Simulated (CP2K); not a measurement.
# Inner-shell spectrum of hexafluoropropene

Aim: the absorption lines of gas-phase hexafluoropropene (F K edge), atom by atom, and how they depend on functional, basis and the core-level correction.

Main program and level: CP2K 2026.2; linear-response TDDFT with core-valence separation, all-electron GAPW.

## 1. The starting structure

Bond lengths: F1–C2 1.350 Å, C2–F3 1.348 Å, C2–C4 1.333 Å, C4–F5 1.356 Å, C4–C6 1.483 Å, C6–F7 1.359 Å, C6–F8 1.357 Å, C6–F9 1.359 Å. Angles: F1–C2–F3 119.3°, F1–C2–C4 119.5°, F3–C2–C4 121.2°, C2–C4–F5 117.8°, C2–C4–C6 123.8°, F5–C4–C6 118.5°, C4–C6–F7 111.4°, C4–C6–F8 114.2°, C4–C6–F9 111.4°, F7–C6–F8 106.4°, F7–C6–F9 106.5°, F8–C6–F9 106.4°.

## 2. Relaxing the start structure

The start structure is a rough guess, built from the bonding pattern.

Contents of run.inp:

```
&GLOBAL
  PROJECT mol
  RUN_TYPE GEO_OPT
  PRINT_LEVEL LOW
  PREFERRED_DIAG_LIBRARY SCALAPACK
&END GLOBAL
&MOTION
  &GEO_OPT
    OPTIMIZER BFGS
    MAX_ITER 60
    MAX_FORCE 6.0E-4
    MAX_DR 6.0E-3
    RMS_DR 3.0E-3
  &END GEO_OPT
&END MOTION
&FORCE_EVAL
  &DFT
    BASIS_SET_FILE_NAME BASIS_MOLOPT_UZH
    POTENTIAL_FILE_NAME POTENTIAL_UZH
    CHARGE 0
    &MGRID
      CUTOFF 320
      REL_CUTOFF 40
    &END MGRID
    &SCF
      EPS_SCF 1.0E-6
      MAX_SCF 60
    &END SCF
    &XC
      &XC_FUNCTIONAL PBE
      &END XC_FUNCTIONAL
    &END XC
  &END DFT
  &SUBSYS
    &CELL
      ABC 12 12 12
      PERIODIC XYZ
    &END CELL
    &TOPOLOGY
      &CENTER_COORDINATES
      &END CENTER_COORDINATES
    &END TOPOLOGY
    &COORD
      F     2.453900   -0.320600    0.785600
      C     1.344000    0.236200    0.255900
      F     1.409800    1.482400   -0.254500
      C     0.203500   -0.454100    0.246200
      F     0.215200   -1.701700    0.777700
      C    -1.068900    0.064700   -0.310500
      F    -2.045500    0.099100    0.633600
      F    -0.982500    1.320000   -0.819200
      F    -1.529600   -0.726000   -1.314700
    &END COORD
    &KIND F
      BASIS_SET TZV2P-MOLOPT-PBE-GTH-q7
      POTENTIAL GTH-PBE-q7
    &END KIND
    &KIND C
      BASIS_SET TZV2P-MOLOPT-PBE-GTH-q4
      POTENTIAL GTH-PBE-q4
    &END KIND
  &END SUBSYS
&END FORCE_EVAL
```

Launch:

```bash
$ OMP_NUM_THREADS=2 cp2k.psmp -i run.inp -o run.out
```

Numbers of over 12 decimals in the logs are rounded to 6 here.

The program printed:

```text
 [... set-up and first SCF ...]
    15 DIIS/Diag.  0.17E-05    1.2     0.00000082      -162.4714344387 -5.88E-12
  *** SCF run converged in    15 steps ***
  Electronic density on regular grids:        -54.0000005506       -0.0000005506
  Core density on regular grids:               53.9999999985       -0.0000000015
  Total charge density on r-space grids:       -0.0000005521
  Total charge density g-space grids:          -0.0000005521
  Overlap energy of the core charge distribution:               9.44658e-07
[...]
Total charge density on r-space grids:        0.0000058557
  Total charge density g-space grids:           0.0000058557
  Overlap energy of the core charge distribution:               8.3853e-07
  Self energy of the core charge distribution:               -426.114826
  Core Hamiltonian energy:                                    120.974550
  Hartree energy:                                             175.760801
  Exchange-correlation energy:                                -33.100691
  Total energy:                                              -162.480165
 ENERGY| Total FORCE_EVAL ( QS ) energy [hartree]           -162.480165
```

The job ended after 6.4 min (2 threads of Arm Neoverse V1, shared host; peak memory 1 GiB; 11 min of CPU time).

The optimisation converged. Bond lengths (Å): F1–C2 1.324, C2–F3 1.323, C2–C4 1.339, C4–F5 1.357, C4–C6 1.498, C6–F7 1.369, C6–F8 1.365, C6–F9 1.370.

## 3. F K edge, PBEh(45%), aug-cc-pVDZ

One atom of each bonding pattern is excited: F1 (bonded to C), F5 (bonded to C) and F7 (bonded to C), counted 2 times. In this conformer some atoms with the same bonds differ in their surroundings; their lines aren't computed.

Contents of run.inp:

```
&GLOBAL
  PROJECT mol
  RUN_TYPE ENERGY
  PRINT_LEVEL LOW
  PREFERRED_DIAG_LIBRARY SCALAPACK
&END GLOBAL
&FORCE_EVAL
  &DFT
    BASIS_SET_FILE_NAME EMSL_BASIS_SETS
    POTENTIAL_FILE_NAME POTENTIAL
    AUTO_BASIS RI_XAS MEDIUM
    CHARGE 0
    &MGRID
      CUTOFF 300
      REL_CUTOFF 50
      NGRIDS 5
    &END MGRID
    &QS
      METHOD GAPW
    &END QS
    &POISSON
      PERIODIC NONE
      PSOLVER WAVELET
    &END POISSON
    &SCF
      SCF_GUESS ATOMIC
      EPS_SCF 1.0E-07
      MAX_SCF 60
    &END SCF
    &XC
      &XC_FUNCTIONAL
        &HYB_GGA_XC_PBEH
          _BETA 0.45
        &END HYB_GGA_XC_PBEH
      &END XC_FUNCTIONAL
      &HF
        FRACTION 0.45
        &MEMORY
          MAX_MEMORY 6000
        &END MEMORY
      &END HF
    &END XC
    &XAS_TDP
      &DONOR_STATES
        DEFINE_EXCITED BY_INDEX
        ATOM_LIST 1 5 7
        STATE_TYPES 1s 1s 1s
        N_SEARCH 9
        LOCALIZE
      &END DONOR_STATES
      TAMM_DANCOFF T
      N_EXCITED 30
      GRID F 150 200
      &KERNEL
        RI_REGION 3
        &XC_FUNCTIONAL
          &HYB_GGA_XC_PBEH
            _BETA 0.45
          &END HYB_GGA_XC_PBEH
        &END XC_FUNCTIONAL
        &EXACT_EXCHANGE
          FRACTION 0.45
        &END EXACT_EXCHANGE
      &END KERNEL
    &END XAS_TDP
    &LOCALIZE
    &END LOCALIZE
  &END DFT
  &SUBSYS
    &CELL
      ABC 13 13 13
      PERIODIC NONE
    &END CELL
    &TOPOLOGY
      &CENTER_COORDINATES
      &END CENTER_COORDINATES
    &END TOPOLOGY
    &COORD
      F     2.472052   -0.269989    0.749948
      C     1.354939    0.244876    0.260283
      F     1.528490    1.477618   -0.188018
      C     0.198342   -0.428471    0.237376
      F     0.155507   -1.686335    0.745932
      C    -1.104219    0.059223   -0.317856
      F    -2.065961    0.087990    0.655658
      F    -1.003960    1.312757   -0.847854
      F    -1.535189   -0.797668   -1.295470
    &END COORD
    &KIND F
      BASIS_SET aug-cc-pVDZ
      POTENTIAL ALL
    &END KIND
    &KIND C
      BASIS_SET aug-cc-pVDZ
      POTENTIAL ALL
    &END KIND
  &END SUBSYS
&END FORCE_EVAL
```

The program printed:

```text
[banner, memory and clock lines left out]
 [... set-up lines ...]
 [... banner ...]
 TOTAL NUMBERS AND MAXIMUM NUMBERS
  Total number of            - Atomic kinds:                                   2
                             - Atoms:                                          9
                             - Shell sets:                                    72
                             - Shells:                                        81
                             - Primitive Cartesian functions:                153
                             - Cartesian basis functions:                    225
                             - Spherical basis functions:                    207
  Maximum angular momentum of the orbital basis functions:                     2
 SCF PARAMETERS         Density guess:                                    ATOMIC
                        max_scf:                                              60
                        max_scf_history:                                       0
                        max_diis:                                              4
                        eps_scf:                                        1.00E-07
                        eps_scf_history:                                0.00E+00
                        eps_diis:                                       1.00E-01
                        eps_eigval:                                     1.00E-05
                        level_shift [a.u.]:                             0.000000
                        Mixing method:                           DIRECT_P_MIXING
                        No outer SCF
 Extrapolation method: initial_guess
 Number of electrons:                                                         72
 Number of occupied orbitals:                                                 36
 Number of molecular orbitals:                                                36
 Number of orbital functions:                                                207
 Number of independent orbital functions:                                    207
 SCF WAVEFUNCTION OPTIMIZATION
  Step     Update method      Time    Convergence         Total energy    Change
     1 P_Mix/Diag. 0.40E+00   18.0     0.49280724      -714.5068884160 -7.15E+02
     2 P_Mix/Diag. 0.40E+00    3.3     0.34812249      -713.6086630959  8.98E-01
     3 P_Mix/Diag. 0.40E+00    3.3     0.19185234      -713.1859519182  4.23E-01
     4 P_Mix/Diag. 0.40E+00    3.3     0.12765051      -712.9777374359  2.08E-01
     5 P_Mix/Diag. 0.40E+00    3.3     0.08779214      -712.8697852821  1.08E-01
     6 DIIS/Diag.  0.51E-02    3.3     0.07508482      -712.8113561034  5.84E-02
     7 DIIS/Diag.  0.68E-03    3.3     0.00255153      -712.7332909682  7.81E-02
     8 DIIS/Diag.  0.32E-03    3.3     0.00025728      -712.7332931159 -2.15E-06
     9 DIIS/Diag.  0.21E-03    3.3     0.00028533      -712.7332932107 -9.48E-08
    10 DIIS/Diag.  0.11E-03    3.3     0.00031876      -712.7332932248 -1.41E-08
    11 DIIS/Diag.  0.12E-04    3.2     0.00000968      -712.7332932506 -2.58E-08
    12 DIIS/Diag.  0.71E-05    3.3     0.00000249      -712.7332932508 -1.58E-10
    13 DIIS/Diag.  0.29E-05    3.3     0.00000134      -712.7332932508 -2.55E-11
    14 DIIS/Diag.  0.61E-06    3.3     0.00000072      -712.7332932508 -5.91E-12
    15 DIIS/Diag.  0.25E-06    3.3     0.00000021      -712.7332932508 -1.25E-12
    16 DIIS/Diag.  0.13E-06    3.3     0.00000018      -712.7332932508 -3.41E-13
    17 DIIS/Diag.  0.38E-07    3.2     9.8362E-09      -712.7332932508  2.27E-13
  *** SCF run converged in    17 steps ***
  Electronic density on regular grids:        -48.0143362127       23.9856637873
  Core density on regular grids:               72.0000000000        0.0000000000
  Hard and soft densities (Lebedev):         -240.2563967772     -216.2707403254
  Total Rho_soft + Rho1_hard - Rho1_soft      -71.9999926645
  Total charge density (r-space):               0.0000073355
  Total Rho_soft + Rho0_soft (g-space):         0.0000064463
  Overlap energy of the core charge distribution:               4.38881e-06
  Self energy of the core charge distribution:               -714.718578
  Core Hamiltonian energy:                                    -50.839310
  Hartree energy:                                              98.354266
  Exchange-correlation energy:                                -15.363348
  Hartree-Fock Exchange energy:                               -34.101701
  GAPW| Exc from hard and soft atomic rho1:                   -28.812635
  GAPW| local Eh = 1 center integrals:                         32.748009
  Total energy:                                              -712.733293
  !===========================================================================!
  !                              XAS TDP                                      !
  !    Starting TDDFPT driven X-rays absorption spectroscopy calculations     !
  !===========================================================================!
  # Create and initialize the XAS_TDP environment
 LOCALIZE| The spread relative to a set of orbitals is computed
 LOCALIZE| Orbitals to be localized: Those with index between          1 and        9
 LOCALIZE| Spread defined by the Berry phase operator
 LOCALIZE| Optimal unitary transformation generated by Jacobi algorithm
  XAS_TDP| Reference calculation: Restricted Closed-Shell Kohn-Sham
  XAS_TDP| Tamm-Dancoff Approximation (TDA): On
  XAS_TDP| Transition Dipole Representation: VELOCITY
  XAS_TDP| EPS_PGF_XAS: 1.0E-05 (= EPS_PGF_ORB)
  XAS_TDP| EPS_FILTER: 1.0E-10
  XAS_TDP| Radial Grid(s) Info: Kind,  na,  nr
                                   F, 150, 200
  XAS_TDP| RI Region's Radius:  3.00 Ang
  XAS_TDP| XC Kernel Functional(s) used for the kernel:
 [... set-up lines ...]
  XAS_TDP| Exact Exchange Kernel: Yes
  EXACT_EXCHANGE| Scale: 0.450
  EXACT_EXCHANGE| Potential : Coulomb
  EXACT_EXCHANGE| EPS_SCREENING: 1.0E-08
  XAS_TDP| Overlap matrix occupation:  1.00
  # Localizing core orbitals for better identification
    Spread Functional     sum_in -w_i ln(|z_in|^2)    sum_in w_i(1-|z_in|^2)
                          sum_in w_i(1-|z_in|^2)/n
    Initial Spread (Berry) :                 0.5832173523        0.5827385136
                                             0.0647487237
    Localization by iterative Jacobi rotation
    Localization  for spin   1 converged in      2 iterations
    Spread Functional     sum_in -w_i ln(|z_in|^2)    sum_in w_i(1-|z_in|^2)
                          sum_in w_i(1-|z_in|^2)/n
    Total Spread (Berry) :                   0.5458043672        0.5453740761
                                             0.0605971196
  # Diagonalize localized MOs wrt the KS matrix in the subspace of each excited
    atom for better donor state identification.
  # Assign the relevant subset of the    9  lowest energy MOs to excited atoms
                    Associated    Associated        Distance to   MO spread (Ang^2)
  Spin  MO index    atom index     atom kind    MO center (Ang)   -w_i ln(|z_ij|^2)
     1         2             1             F          8.295E-05           1.171E-02
     1         4             5             F          8.026E-05           1.171E-02
     1         6             7             F          7.612E-05           1.171E-02
  # Integrating the xc kernel on the atomic grids ...
      Excited atom, natoms in RI_REGION:
                 1                    5
                 5                    7
                 7                    6
  # Computing the RI 3-center Coulomb integrals ...
  # Computing the RI 3-center Exchange integrals for batch    1(/   2) of 2 atoms of kind: F
  # Start of calculations for donor state of type 1s for atom   5 of kind F
    The following localized MO(s) have been associated with the donor state(s)
    based on the overlap with the components of a minimal STO basis:
                                             Spin   MO index     overlap(sum)
                                                1          4          0.99741
    The next best overlap for spin 1 is 0.00000 for MO with index    1
    Mulliken population analysis retricted to the associated MO(s) yields:
                                                  Spin  MO index     charge
                                                     1         4      0.998
    Calculations done:
    First singlet XAS excitation energy (eV):                682.751478
  # Start of calculations for donor state of type 1s for atom   7 of kind F
    The following localized MO(s) have been associated with the donor state(s)
    based on the overlap with the components of a minimal STO basis:
                                             Spin   MO index     overlap(sum)
                                                1          6          0.99788
    The next best overlap for spin 1 is 0.00000 for MO with index    1
    Mulliken population analysis retricted to the associated MO(s) yields:
                                                  Spin  MO index     charge
                                                     1         6      0.998
    Calculations done:
    First singlet XAS excitation energy (eV):                683.471830
  # Computing the RI 3-center Exchange integrals for batch    2(/   2) of 1 atoms of kind: F
  # Start of calculations for donor state of type 1s for atom   1 of kind F
    The following localized MO(s) have been associated with the donor state(s)
    based on the overlap with the components of a minimal STO basis:
                                             Spin   MO index     overlap(sum)
                                                1          2          0.99770
    The next best overlap for spin 1 is 0.00000 for MO with index    1
    Mulliken population analysis retricted to the associated MO(s) yields:
                                                  Spin  MO index     charge
                                                     1         2      0.998
    Calculations done:
    First singlet XAS excitation energy (eV):                684.035751
  !===========================================================================!
  !     End of TDDFPT driven X-rays absorption spectroscopy calculations      !
  !===========================================================================!
 ENERGY| Total FORCE_EVAL ( QS ) energy [hartree]           -712.733293
```

It took 87 s on 2 threads; peak memory 2.1 GiB.

207 basis functions. The leading line of an atom is its first one with 35 % of the strongest within 2.5 eV of its lowest line over the strength cut. The first lines with a strength over 0.0015, states within 0.01 eV together:

| atom | energy (eV) | states | strength, one atom |
| --- | --- | --- | --- |
| F1 (bonded to C) | 684.04 | 1 | 0.0110 |
|  | 684.30 | 1 | 0.0300 |
|  | 686.25 | 1 | 0.0053 |
|  | 687.11 | 1 | 0.0156 |
|  | 687.72 | 1 | 0.0016 |
|  | 689.15 | 1 | 0.0018 |
|  | 690.50 | 1 | 0.0024 |
| F5 (bonded to C) | 682.75 | 1 | 0.0354 |
|  | 683.90 | 1 | 0.0063 |
|  | 685.92 | 1 | 0.0041 |
|  | 686.81 | 1 | 0.0023 |
|  | 687.20 | 2 | 0.0045 |
|  | 688.02 | 1 | 0.0042 |
|  | 688.31 | 1 | 0.0032 |
| F7 (bonded to C), 2 alike | 683.47 | 1 | 0.0294 |
|  | 685.21 | 1 | 0.0063 |
|  | 685.88 | 1 | 0.0024 |
|  | 686.27 | 1 | 0.0171 |
|  | 686.72 | 1 | 0.0035 |
|  | 687.85 | 1 | 0.0022 |
|  | 689.02 | 1 | 0.0024 |

On this uncorrected scale the thresholds (GW2X ionisation energy less its shift, from the run below) lie at F1 688.2, F5 687.5 and F7 687.4 eV; lines above them are discretised continuum.

Broadened with Gaussians of full width 0.5 eV, alike atoms added (oscillator strength per eV; rows of zeros left out):

| E (eV) | sum | F1 | F5 | F7 |
| --- | --- | --- | --- | --- |
| 682.25 | 0.004 | 0.000 | 0.004 | 0.000 |
| 682.50 | 0.033 | 0.000 | 0.033 | 0.000 |
| 682.75 | 0.067 | 0.000 | 0.066 | 0.000 |
| 683.00 | 0.043 | 0.000 | 0.033 | 0.009 |
| 683.25 | 0.068 | 0.000 | 0.004 | 0.064 |
| 683.50 | 0.113 | 0.001 | 0.002 | 0.110 |
| 683.75 | 0.066 | 0.010 | 0.009 | 0.047 |
| 684.00 | 0.057 | 0.041 | 0.011 | 0.005 |
| 684.25 | 0.071 | 0.067 | 0.003 | 0.000 |
| 684.50 | 0.038 | 0.038 | 0.000 | 0.000 |
| 684.75 | 0.008 | 0.006 | 0.000 | 0.002 |
| 685.00 | 0.015 | 0.000 | 0.000 | 0.015 |
| 685.25 | 0.023 | 0.000 | 0.000 | 0.023 |
| 685.50 | 0.012 | 0.000 | 0.001 | 0.011 |
| 685.75 | 0.018 | 0.001 | 0.006 | 0.011 |
| 686.00 | 0.048 | 0.005 | 0.007 | 0.036 |
| 686.25 | 0.079 | 0.010 | 0.002 | 0.067 |
| 686.50 | 0.051 | 0.005 | 0.002 | 0.044 |
| 686.75 | 0.031 | 0.007 | 0.005 | 0.019 |
| 687.00 | 0.043 | 0.025 | 0.008 | 0.009 |
| 687.25 | 0.041 | 0.024 | 0.009 | 0.008 |
| 687.50 | 0.020 | 0.008 | 0.004 | 0.009 |
| 687.75 | 0.022 | 0.004 | 0.006 | 0.012 |
| 688.00 | 0.027 | 0.002 | 0.012 | 0.013 |
| 688.25 | 0.021 | 0.001 | 0.011 | 0.009 |
| 688.50 | 0.011 | 0.001 | 0.005 | 0.005 |
| 688.75 | 0.011 | 0.001 | 0.003 | 0.007 |
| 689.00 | 0.022 | 0.004 | 0.005 | 0.013 |
| 689.25 | 0.024 | 0.005 | 0.006 | 0.013 |
| 689.50 | 0.019 | 0.003 | 0.006 | 0.010 |
| 689.75 | 0.011 | 0.001 | 0.004 | 0.006 |
| 690.00 | 0.012 | 0.001 | 0.005 | 0.006 |
| 690.25 | 0.023 | 0.003 | 0.007 | 0.013 |
| 690.50 | 0.036 | 0.006 | 0.009 | 0.022 |
| 690.75 | 0.028 | 0.006 | 0.006 | 0.016 |
| 691.00 | 0.039 | 0.013 | 0.007 | 0.019 |
| 691.25 | 0.050 | 0.015 | 0.010 | 0.024 |
| 691.50 | 0.036 | 0.008 | 0.013 | 0.015 |
| 691.75 | 0.023 | 0.004 | 0.012 | 0.007 |
| 692.00 | 0.013 | 0.003 | 0.008 | 0.002 |
| 692.25 | 0.018 | 0.008 | 0.006 | 0.003 |
| 692.50 | 0.026 | 0.014 | 0.004 | 0.008 |
| 692.75 | 0.028 | 0.010 | 0.003 | 0.015 |
| 693.00 | 0.022 | 0.005 | 0.002 | 0.015 |
| 693.25 | 0.015 | 0.003 | 0.001 | 0.010 |
| 693.50 | 0.012 | 0.002 | 0.001 | 0.009 |

(Continued in part 2 of 2.)

[Banner, clock and machine lines of the logs are left out without a mark of their own.]

[Logs are printed without paths, hosts, clocks, repeated set-up lines and the standing remarks that a program may print on its own settings, such as how far it seeks lower states.]

[Hosts, paths, dates, database ids (printed as entryN), source tags and the programs' standing remarks are cut or masked in the printed files.]
